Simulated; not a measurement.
# A GaN well between AlN barriers: predicting the first resolved resonance of holes

Set-up. Plane waves with PAW datasets, PBE. Leads and well are GaN (zinc blende 001), and the two barriers 8 planes of AlN (zinc blende 001) each, on a net of side 3.217 Å with joins as laid. T(E) is solved on steps of 12.5 meV at the wavevector of the lead's valence edge. E₁ is the first peak that stands 70 % over the least T within 0.2 eV on each side, counted from the lead's edge (half a step before its first open grid energy); L is the number of planes times their mean spacing in the bulk crystal.

The runs shown:

```tsv
planes in the well	L (Å)	E₁ (eV)	height of the peak
8	9.1	0.394	1.00
10	11.4	0.319	0.93
12	13.6	0.269	0.94
18	20.5	0.181	0.85
22	25.0	0.144	0.82
```

Task: A further well has 14 planes, L = 15.9 Å. Take E₁ = A / (L + δ)², the law of a box with a free offset δ in its width, fit A and δ, and predict E₁.

A: Take u = 1/√E₁: 1.593, 1.771, 1.928, 2.351 and 2.635 eV^−½. The means are L = 15.9 Å and u = 2.055; Σ(ΔL Δu) = 11.35 and Σ(ΔL)² = 175.7, so the slope is 0.0646 and reaches u = 0 at L = −15.9 Å, so δ = 15.9 Å. At L = 15.9 Å, u = 0.0646 × (15.9 + 15.9) = 2.054, and E₁ = 1/u² = 0.237 eV.

Check: The run gave E₁ = 0.231 eV, so the prediction misses by +6 meV, about a grid step or less. With A = π²ħ²/2m = 37.6 eV Å² / m, the slope means m = 37.6 × 0.0646² = 0.16 mₑ along the normal. δ stands for the tails in finite walls, phase shifts and any departure from a parabola together.

**Limits.** Semilocal functionals make gaps too small, often by an eV or more, which enters masses and offsets. Heights are maxima on the energy grid, and narrower levels, such as those of heavy bands, can be missed. No spin-orbit coupling. Series are chosen for lead steps under 40 meV (30 for wells), a barrier that blocks and a steady trend in the rows shown; the data set holds 516 series of this kind, and not all pass.

Measured cost of this study's runs, whether or not they are used above (PBE, cutoff 420 eV), all on 8 threads of Arm Neoverse V1, shared host:

| run | formula | atoms | k-mesh | wall time |
| --- | --- | --- | --- | --- |
| cell relaxation | GaN | 4 | 8×8×6 | 2.9 s |
| SCF and bands | GaN | 4 | 8×8×6 | 2.3 s |
| cell relaxation | AlN | 4 | 8×8×6 | 2.5 s |
| SCF and bands | AlN | 4 | 8×8×6 | 1.4 s |
| SCF and transmission | Al2Ga3N5 | 40 | 8×8×1 | 56 s |
| SCF, transmission and DOS | Al2Ga3N5 | 40 | 8×8×1 | 61 s |
| SCF and transmission | Al8Ga13N21 | 42 | 8×8×1 | 85 s |
| SCF and transmission | Al4Ga7N11 | 44 | 8×8×1 | 72 s |
| SCF and transmission | Al8Ga15N23 | 46 | 8×8×1 | 1.9 min |
| SCF and transmission | Al8Ga17N25 | 50 | 8×8×1 | 2.4 min |
| SCF and transmission | Al8Ga19N27 | 54 | 8×8×1 | 3.4 min |

[Logs are printed without paths, hosts, clocks, repeated set-up lines and the standing remarks that a program may print on its own settings, such as how far it seeks lower states.]
